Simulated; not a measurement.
In doubt: masses and optical values from hybrid runs of this build are listed as unsure (in some of the runs), which bears on the screening that GW takes from such a start.

Consider PtSe2/PtSe2 (aligned bilayer).

The cell holds 6 atoms: 2 Pt and 4 Se. Cell: a = 3.740 Å, b = 3.740 Å, c = 39.500 Å, α = 90.0°, β = 90.0°, γ = 120.0°. It derives from Pt1Se2. Regions: layer 1 (PtSe2), 3 atoms (1 Pt and 2 Se); layer 2 (PtSe2), 3 atoms (1 Pt and 2 Se). Vacuum lies along c.

```xyz
6
Lattice="3.7400 0.0000 0.0000 -1.8700 3.2389 0.0000 0.0000 0.0000 39.5000" Properties=species:S:1:pos:R:3
Pt    0.0000    0.0000   16.9888
Se    0.0000    2.1593   18.2899
Se    1.8700    1.0796   15.6791
Pt    0.0000    2.1593   22.5112
Se    1.8700    1.0796   23.8209
Se    0.0000    0.0000   21.2101
```

The structure was relaxed with PBE-D3(BJ) (ions only). The runs that relaxed it are not among those shown. Spin-orbit coupling is left out unless a run names it.

Gaps computed with an electronic-structure code without a self-energy: HSE06 1.15 eV.

Q: What gap should G0W0 on HSE06 give (6×6×1 mesh, 127 empty bands, screening to 31 eV, PAW set soft_1 files)?

About 1.76 eV: on its mesh the run moves the gap from 1.51 eV by +0.24 eV. Bands and cutoff are finite, so the gap is not at the basis limit. The miss can reach some tenths of an eV and take either sign; the mesh is an error of its own. Mesh or cutoff lie under what a gap needs, so these runs test behaviour and cost; their gaps are not to be quoted. The mesh in the plane is coarse for a sheet; gap and any exciton binding can still move on denser ones. The runs have no spin polarisation. For a closed low-spin shell that is the natural state; where a d or f shell is open it is a constraint, and the gap is then not the crystal's own. With d states at the gap, one-shot GW leans hard on its start. The many-body steps are scalar-relativistic: spin-orbit coupling is not in them.

Measured cost of the runs behind these results (HSE06, PtSe2, 6 atoms, k-mesh 6×6×1, cutoff 420 eV), all on 1 × NVIDIA GB200 (shared by up to 2 runs) with 32 threads of Arm Neoverse V2, shared host:

| run | empty bands | screening cutoff | frequencies | wall time |
| --- | --- | --- | --- | --- |
| SCF and bands | – | – | – | 15 s |
| G0W0 | 127 | 31 eV | contour deformation | 20 s |

[Paths, hosts, dates, memory and timing lines, banners, echoed tables and standing remarks are left out of the program output.]

[Logs are printed without paths, hosts, clocks, repeated set-up lines and the standing remarks that a program may print on its own settings, such as how far it seeks lower states.]

[Runs of the session that timed out or met a known fault of the program may be left out.]

[Cells called generated may have been cut or substituted from an entry of the Crystallography Open Database or the Materials Project.]

[Hosts, paths, dates, database ids (printed as entryN), source tags and the programs' standing remarks are cut or masked in the printed files.]
